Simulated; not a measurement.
# BaS (model cell, started as NiAs type): phonon inputs changed, part 3 of 3

Aim: a phonon run on BaS (model cell, started as NiAs type) at the usual settings, then tests of other inputs against it.

DFT PBEsol, scalar-relativistic, plane waves, PAW; PAW set soft_1.

So far, highest frequency on the path or at a solved wavevector (cm⁻¹): step 3 (phonons on a q mesh) 258.

The structure was built from a prototype and need not be the compound's stable phase.

## (5) Test: cold smearing 0.2 eV

The change under test: cold smearing 0.2 eV. Smearing changes how the states near the Fermi level or the gap screen a displacement. Against the base run the input also has a 2×2×2 q mesh and no typed dielectric and Born tensors.

input.yaml

```yaml
crystal:
  lattice:
    - [4.3758741501, 0.0, 0.0]
    - [-2.187937075, 3.7896181777, 0.0]
    - [0.0, 0.0, 7.6838782313]
  atoms:
    - { symbol: Ba, position: [0.0, 0.0, 0.0] }
    - { symbol: Ba, position: [0.0, 0.0, 0.5] }
    - { symbol: S, position: [0.3333333333, 0.6666666667, 0.25] }
    - { symbol: S, position: [0.6666666667, 0.3333333333, 0.75] }
kpoints:
  mp_grid: { grid: [6, 6, 4] }
hamiltonian:
  xc: pbesol
  pseudopotentials: { kind: paw, paw: { folder: soft_1 }, xc_functional: pbe }
scf:
  occupations: { method: cold, width: 0.2 }
output:
  eigenvalues: true
phonons:
  method: dfpt
  qmesh: [2, 2, 2]
  temperatures: { t_max: 1000, t_step: 50 }
  qpath:
    path:
      - [[0.0, 0.0, 0.0], [0.5, 0.0, 0.0], [0.33333333, 0.33333333, 0.0], [0.0, 0.0, 0.0], [0.0, 0.0, 0.5], [0.5, 0.0, 0.5], [0.33333333, 0.33333333, 0.5], [0.0, 0.0, 0.5]]
      - [[0.5, 0.0, 0.5], [0.5, 0.0, 0.0]]
      - [[0.33333333, 0.33333333, 0.5], [0.33333333, 0.33333333, 0.0]]
    npoints: 10
```

Command:

```
$ dft run input.yaml --threads 4 --pin off --max-ram 10240MiB --backend cpu --events-out ev --progress --plain --runs-dir out
```

Numbers of over 12 decimals in the logs are rounded to 6 here.

The log of the run:

```text
[...]
Crystal: 4 atoms, lattice volume = 127.421 Å³
Basis set: ecut = 420 eV, 2527 PW (Γ), exchange–correlation on 60×60×108 points (8 copies of the dense FFT grid, shifted against one another)
Bands: 20, of which v1, the nominal top of the filled ones, is band 16 counted from 1 (15 counted from 0)
Symmetry: 24 space group operations
k-points: 21 of 144
[...]
SCF iter   1: F=—  HF=-13503.812270 eV  |F-HF|=—  |Δ(HF+E_count)|=         —  Δρ=2.34e-2  dr2=1.19e0  ethr=3.10e-3  ⟨swp⟩=7.3  Hψ=2342  notcnv=0
[...]
SCF iter  10: F=-13503.485230 eV  HF=-13503.485230 eV  |F-HF|=1.82e-12  |Δ(HF+E_count)|=  2.18e-11  S|Δr|=    0.00e0  Δρ=1.61e-8  dr2=4.61e-13  ethr=1.00e-12  ⟨swp⟩=7.6  Hψ=2458  notcnv=0
SCF 1 converged in 10 iterations: F = -13503.485230 eV  dr2 = 4.61e-13
[...]
iter 1 solved again at ethr=1.33e-7 eV; its pass at ethr=3.10e-3 eV (dr2=4.25e-5 eV) is discarded
SCF iter   1: F=—  HF=-13503.485231 eV  |F-HF|=—  |Δ(HF+E_count)|=         —  Δρ=4.42e-7  dr2=2.08e-10  ethr=1.33e-7  ⟨swp⟩=4.4  Hψ=3843  notcnv=0
eigensolver tolerance schedule: the retry pair's looser diagonalisation over-reported the residual by 204489.86 of it (diagonalisation noise at an unbounded share of the residual, at the tolerance the schedule requests for it); recorded, not acted on — ethr = c·dr2/N_el stays at c = 1.0e-1
[...]
SCF iter   2: F=—  HF=-13503.485230 eV  |F-HF|=—  |Δ(HF+E_count)|=   1.05e-6  S|Δr|=    0.00e0  Δρ=2.25e-7  dr2=7.49e-11  ethr=1.00e-12  ⟨swp⟩=4.4  Hψ=1298  notcnv=0
[...]
SCF iter   4: F=-13503.485230 eV  HF=-13503.485230 eV  |F-HF|=5.46e-12  |Δ(HF+E_count)|=  9.09e-12  S|Δr|=    0.00e0  Δρ=8.96e-8  dr2=8.43e-12  ethr=1.00e-12  ⟨swp⟩=3.0  Hψ=1050  notcnv=0
SCF 2 converged in 4 iterations: F = -13503.485230 eV  dr2 = 8.43e-12
k-points: 47 of 144 (irreducible under 2 space group operations, time reversal used)
[...]
SCF iter   4: F=-13503.485230 eV  HF=-13503.485230 eV  |F-HF|=7.28e-12  |Δ(HF+E_count)|=  3.27e-11  Δρ=1.09e-7  dr2=1.35e-11  ethr=1.00e-12  ⟨swp⟩=7.4  Hψ=3836  notcnv=0
SCF 3 converged in 4 iterations: F = -13503.485230 eV  dr2 = 1.35e-11
[...]
Bands: 17, of which v1, the nominal top of the filled ones, is band 16 counted from 1 (15 counted from 0)
k-points: 24 of 144 (irreducible under 8 space group operations)
[...]
Eigensolver: Dense (24 Hₖ)
SCF iter   1: F=—  HF=-13503.479546 eV  |F-HF|=—  |Δ(HF+E_count)|=         —  Δρ=6.07e-5  dr2=1.22e-6  ethr=1.00e-1
[...]
SCF iter   3: F=-13503.479549 eV  HF=-13503.479549 eV  |F-HF|=1.42e-9  |Δ(HF+E_count)|=   7.15e-7  Δρ=2.54e-6  dr2=1.37e-8  ethr=1.03e-9
SCF 1 converged in 3 iterations: F = -13503.479549 eV  dr2 = 1.37e-8
[...]
SCF converged after 10 iterations
Stability not checked: this state was not tested for a lower state beside it, because cold or Methfessel-Paxton smearing, or corrected tetrahedra, fill the levels in a way that the test cannot read (fill_not_monotonic; see scf.lower_state_search)
Free energy (F): -13503.485230 eV
[...]
Internal energy: -13503.485230 eV  (E = F + TS)
E sigma→0 (E₀):  -13503.485230 eV
Fermi energy:    7.273677 eV
Step filling:    the computed levels leave a gap of 2.2619 eV = 11.3 smearing widths at the electron count; against every level under it full and every level over it empty, smearing changes F+E_penalty+E_count by +5.79e-17 meV and its σ→0 estimate by -2.42e-14 meV
[...]
--- Band table (eV; the first three rows and the last of 21) ---
  k-point 0: bands = [... 12 lower, 5.0407, 5.8522, 6.0034, 6.0034, 8.2769, 9.6652, 10.1046, 10.1046]
  k-point 1: bands = [... 12 lower, 5.1568, 5.4621, 5.8272, 5.8272, 8.7463, 10.1582, 10.3004, 10.3004]
  k-point 2: bands = [... 12 lower, 5.4640, 5.4640, 5.4640, 5.4640, 9.8820, 9.8820, 10.7546, 10.7546]
  k-point 20: bands = [... 12 lower, 5.3021, 5.3021, 5.3322, 5.3322, 10.3088, 10.3088, 11.0724, 11.0724]
[...]
ASR residual: 9.666e-6 → 0.000e0 eV/Å²; symmetrization residual: 1.859e-6 eV/Å²
  ASR residual per site (eV/Å²): 7.56e-6 7.56e-6 9.67e-6 9.67e-6
[...]
Unit cell's response to a homogeneous field: 3 representative field directions (Σ response iterations 12)
  ε∞ (high-frequency dielectric tensor):
        4.959866    -0.000000     0.000000
       -0.000000     4.959866     0.000000
        0.000000     0.000000     5.121974
  ε⁰ (static dielectric tensor): not given — the deck does not say what the cell's rigid motions are, and on a molecule in a box or a wire the rigid rotations would enter the sum over the modes at Γ. For a crystal or a slab, whose only rigid motions are the translations, set phonons.rigid_motions: translations.
  Born effective charges Z* (e; rows j = field, columns β = displacement):
    site 0:
         2.60206   -0.00000    0.00000
        -0.00000    2.60206    0.00000
         0.00000    0.00000    2.77548
    site 1:
         2.60206   -0.00000   -0.00000
        -0.00000    2.60206   -0.00000
        -0.00000   -0.00000    2.77548
    site 2:
        -2.60206    0.00000    0.00000
         0.00000   -2.60206   -0.00000
         0.00000    0.00000   -2.77548
    site 3:
        -2.60206    0.00000    0.00000
         0.00000   -2.60206   -0.00000
         0.00000    0.00000   -2.77548
  Z* charge neutrality: 5.632e-3 e pre-enforcement
  solved inside a basis spanned on the 6×6×4 k-mesh, on 6×6×4 k-points, its susceptibility summed on 10×10×4: ε∞ is read to err by 1.8e-2, Z* by 2.0e-2 e; Z* is corrected for what the basis lacks
  optical modes at Γ without the LO–TO term, one row a degenerate level:
      ω (cm⁻¹)  modes    IR ((D/Å)²/amu)
         48.82      2             0.0000
        137.26      1             0.0000
        137.48      2            24.0390
        147.43      1            13.6750
        158.67      2             0.0000
        230.99      1             0.0000
  optical modes at Γ + LO–TO along q̂ = [1.0000, 0.0000, 0.0000]:
      ω (cm⁻¹)  modes    IR ((D/Å)²/amu)
         48.82      2             0.0000
        137.26      1             0.0000
        137.48      1            12.0195
        147.43      1            13.6750
        158.67      2             0.0000
        230.99      1             0.0000
        243.85      1            12.0195
  optical modes at Γ + LO–TO along q̂ = [0.0000, 1.0000, 0.0000]:
      ω (cm⁻¹)  modes    IR ((D/Å)²/amu)
         48.82      2             0.0000
        137.26      1             0.0000
        137.48      1            12.0195
        147.43      1            13.6750
        158.67      2             0.0000
        230.99      1             0.0000
        243.85      1            12.0195
  optical modes at Γ + LO–TO along q̂ = [0.0000, 0.0000, 1.0000]:
      ω (cm⁻¹)  modes    IR ((D/Å)²/amu)
         48.82      2             0.0000
        137.26      1             0.0000
        137.48      2            24.0390
        158.67      2             0.0000
        230.99      1             0.0000
        257.73      1            13.6750
--- Phonons (arbitrary-q DFPT): 4 irreducible q on the 2×2×2 mesh ---
[...]
interpolated dispersion: 94 rows × 12 modes
[...]
```

It took 70 s on 4 threads of Arm Neoverse V2, shared host; peak memory 0.91 GiB; 4.5 min of CPU time.

Numbers from this step:

| Quantity | Value |
| --- | --- |
| sum-rule residual before enforcement | 9.67e-6 eV/Å² |
| miss of the charge sum rule | 0.005632 e |
| estimated error of the dielectric tensor | 0.01751 |
| estimated error of the Born charges | 0.02003 e |
| mean frequency | 126.2 cm⁻¹ |
| logarithmic mean frequency | 112.7 cm⁻¹ |
| mean high-frequency dielectric constant | 5.014 |
| largest Born charge (third of the trace) | 2.660 e |
| zero-point energy per atom | 23.46 meV |
| heat capacity at 300 K | 24.07 J/(mol atoms K) |
| vibrational entropy at 300 K | 40.74 J/(mol atoms K) |

Frequencies (cm⁻¹) solved at each irreducible wavevector; negative means imaginary. Frequencies by wavevector, by row:

```tsv
q in reciprocal lattice units	star	mode 1	mode 2	mode 3	mode 4	mode 10	mode 11	mode 12
0 0 0	1	0	0	0	48.8	158.7	158.7	231
0 0 -0.5	1	39.5	39.5	39.5	39.5	148.1	247	247
0 -0.5 0	3	52.1	53.2	62.8	87.5	175.8	179.1	220.8
0 -0.5 -0.5	3	59.3	59.3	83.1	83.1	165.2	200.9	200.9
```

Without the LO-TO term. Patterns of degenerate modes are one choice out of their space. The modes at Γ (shares of kinetic energy by element, %):

```tsv
mode	frequency (cm⁻¹)	symmetry	Ba %	S %
1	0.0	acoustic	81	19
2	0.0	acoustic	81	19
3	0.0	acoustic	81	19
4	48.8	E2u	100	0
5	48.8	E2u	100	0
6	137.3	B2u	100	0
7	137.5	E1u	19	81
8	137.5	E1u	19	81
9	147.4	A2u	19	81
10	158.7	E2g	0	100
11	158.7	E2g	0	100
12	231.0	B1g	0	100
```

With cold smearing 0.2 eV the modes at Γ move by less than 0.1 cm⁻¹. The gap is many times the width, so the smearing changes the occupations by next to nothing.

## (6) Test: spin polarisation on

The change under test: spin polarisation on. A non-magnetic cell should fall back to the same result. Against the base run the input also has no typed dielectric and Born tensors, no q mesh and Gaussian smearing of 0.05 eV.

input.yaml, the sections that differ from step 5:

```yaml
crystal:
  lattice:
    - [4.3758741501, 0.0, 0.0]
    - [-2.187937075, 3.7896181777, 0.0]
    - [0.0, 0.0, 7.6838782313]
  atoms:
    - { symbol: Ba, position: [0.0, 0.0, 0.0], spin: 1.0 }
    - { symbol: Ba, position: [0.0, 0.0, 0.5] }
    - { symbol: S, position: [0.3333333333, 0.6666666667, 0.25] }
    - { symbol: S, position: [0.6666666667, 0.3333333333, 0.75] }
scf:
  occupations: { method: gaussian, width: 0.05 }
output:
  eigenvalues: true
  populations: true
magnetization:
  spin_polarized: true
phonons:
  method: dfpt
# kpoints, hamiltonian: as in step 5
```

The log of the run:

```text
[...]
Crystal: 4 atoms, lattice volume = 127.421 Å³
Basis set: ecut = 420 eV, 2527 PW (Γ), exchange–correlation on 60×60×108 points (8 copies of the dense FFT grid, shifted against one another)
Bands: 21, of which v1, the nominal top of the filled ones, is band 16 counted from 1 (15 counted from 0)
Symmetry: 12 space group operations
[...]
k-points: 24 of 144
[...]
Starting moments: Σ|m| = 1 μB on 1 of 4 sites
[...]
SCF 1 converged in 13 iterations: F = -13503.485230 eV  dr2 = 7.42e-11
[...]
Bands: 20, of which v1, the nominal top of the filled ones, is band 16 counted from 1 (15 counted from 0)
Symmetry: 24 space group operations
k-points: 47 of 144 (irreducible under 2 space group operations, time reversal used)
[...]
Stability of the state it starts from, as read at its close in the collinear treatment: not read negative (Ritz values of 1 − χ₀K, real part plus size of imaginary part, from 0.77 to 0.81, by its mixing steps under the symmetry group of the SCF that read it); its run was given moments
[...]
SCF iter   1: F=—  HF=-13503.485229 eV  |F-HF|=—  |Δ(HF+E_count)|=         —  Δρ=3.20e-7 (↑3.20e-7 ↓3.20e-7)  dr2=4.02e-10  dr2_m=0.00e0  M=0.000 μB ∫|m|=0.000 μB  β_m=0.30  ethr=1.31e-7  ⟨swp⟩=3.9  Hψ=8545  notcnv=0
[...]
spin=Collinear: Resta preconditioning applied to the charge; magnetization (m = ρ↑ − ρ↓) channel mixes plain (no charge-response kernel on spin).
SCF iter   2: F=—  HF=-13503.485230 eV  |F-HF|=—  |Δ(HF+E_count)|=   6.29e-7  Δρ=1.56e-7 (↑1.56e-7 ↓1.56e-7)  dr2=2.07e-10  dr2_m=0.00e0  M=0.000 μB ∫|m|=0.000 μB  β_m=0.26  ethr=1.26e-12  ⟨swp⟩=4.5  Hψ=2853  notcnv=0
[...]
SCF iter   4: F=-13503.485230 eV  HF=-13503.485230 eV  |F-HF|=3.64e-12  |Δ(HF+E_count)|=  2.18e-11  Δρ=2.50e-8 (↑2.50e-8 ↓2.50e-8)  dr2=4.96e-12  dr2_m=0.00e0  M=0.000 μB ∫|m|=0.000 μB  ethr=1.00e-12  ⟨swp⟩=6.1  Hψ=5359  notcnv=0
SCF 2 converged in 4 iterations: F = -13503.485230 eV  dr2 = 4.96e-12
[...]
SCF converged after 4 iterations
Magnetization: 0.0000 μB (16.0000 up, 16.0000 down)
Absolute magnetization: 0.0000 μB (∫|ρ↑−ρ↓|)
[...]
Per-site moments (μB) at R_I (Å): [(0.0, 1.309184), (0.0, 1.309184), (0.0, 1.309184), (0.0, 1.309184)]
Free energy (F): -13503.485230 eV
[...]
Internal energy: -13503.485230 eV  (E = F + TS)
E sigma→0 (E₀):  -13503.485230 eV
Fermi energy:    7.134108 eV
[...]
--- Band table (eV; the first three rows and the last of 94) ---
  k-point 0 ↑: bands = [... 12 lower, 5.0407, 5.8522, 6.0034, 6.0034, 8.2769, 9.6652, 10.1046, 10.1046]
  k-point 1 ↑: bands = [... 12 lower, 5.1568, 5.4621, 5.8272, 5.8272, 8.7463, 10.1582, 10.3004, 10.3004]
  k-point 2 ↑: bands = [... 12 lower, 5.4640, 5.4640, 5.4640, 5.4640, 9.8820, 9.8820, 10.7546, 10.7546]
  k-point 46 ↓: bands = [... 12 lower, 4.9802, 5.1575, 5.4827, 5.7451, 9.1541, 10.1251, 10.5568, 11.5458]
[...]
ASR residual: 8.887e-5 → 0.000e0 eV/Å²; symmetrization residual: 3.448e-6 eV/Å²
  ASR residual per site (eV/Å²): 1.41e-5 1.41e-5 8.89e-5 8.89e-5
[...]
non-analytic LO–TO correction: not included (Born effective charges unavailable; polar crystals: no LO–TO splitting at Γ)
--- Löwdin populations: 4 sites ---
  site symbol       q [e]    m [muB]
     0     Ba      8.4045     0.0000
     1     Ba      8.4045     0.0000
     2      S      7.2929     0.0000
     3      S      7.2929     0.0000
  spilling = 0.018915 (of n_electrons = 32.000000)
```

The job ended after 26 s (4 threads; peak memory 1.1 GiB).

This step gave:

* gap by spin: 2.262, 2.262 eV
* sum-rule residual before enforcement: 8.89e-5 eV/Å²

Without the LO-TO term. Patterns of degenerate modes are one choice out of their space. Modes at Γ, with each element's share of the kinetic energy:

```tsv
mode	frequency (cm⁻¹)	symmetry	Ba %	S %
1	0.0	acoustic	81	19
2	0.0	acoustic	81	19
3	0.0	acoustic	81	19
4	48.8	E2u	100	0
5	48.8	E2u	100	0
6	137.3	B2u	100	0
7	137.5	E1u	19	81
8	137.5	E1u	19	81
9	147.4	A2u	19	81
10	158.7	E2g	0	100
11	158.7	E2g	0	100
12	231.0	B1g	0	100
```

With spin polarisation on the modes at Γ move by less than 0.1 cm⁻¹.

## (7) Outcome

* highest optical mode at the zone centre (no LO-TO term), base: 231 cm⁻¹
* lowest optical zone-centre mode, base: 48.8 cm⁻¹
* highest optical mode at the zone centre (no LO-TO term), cold smearing 0.2 eV: 231 cm⁻¹
* lowest optical zone-centre mode, cold smearing 0.2 eV: 48.8 cm⁻¹
* highest optical mode at the zone centre (no LO-TO term), spin polarisation on: 231 cm⁻¹
* lowest optical zone-centre mode, spin polarisation on: 48.8 cm⁻¹

**Reading.** Of the tests that ran, the largest move (57.7 cm⁻¹) comes with a smaller cell. With a smaller cell the modes at Γ move by up to 57.7 cm⁻¹, and the result is not to be trusted. With cold smearing 0.2 eV the modes at Γ move by less than 0.1 cm⁻¹. The gap is many times the width, so the smearing changes the occupations by next to nothing. With spin polarisation on the modes at Γ move by less than 0.1 cm⁻¹. The program warns that the interpolation holds no quadrupole term, so branches close to Γ can be off in this crystal. Spin-orbit coupling is left out, which can matter for the heavy elements here. The PAW files were made for PBE and serve the other functionals too. The starting cell was built on a prototype and not taken from a measurement, so the phase need not exist. These are harmonic frequencies at zero temperature: anharmonic shifts, linewidths and thermal expansion are left out.

[Logs are printed without paths, hosts, clocks, repeated set-up lines and the standing remarks that a program may print on its own settings, such as how far it seeks lower states.]

[Hosts, paths, dates, database ids (printed as entryN), source tags and the programs' standing remarks are cut or masked in the printed files.]
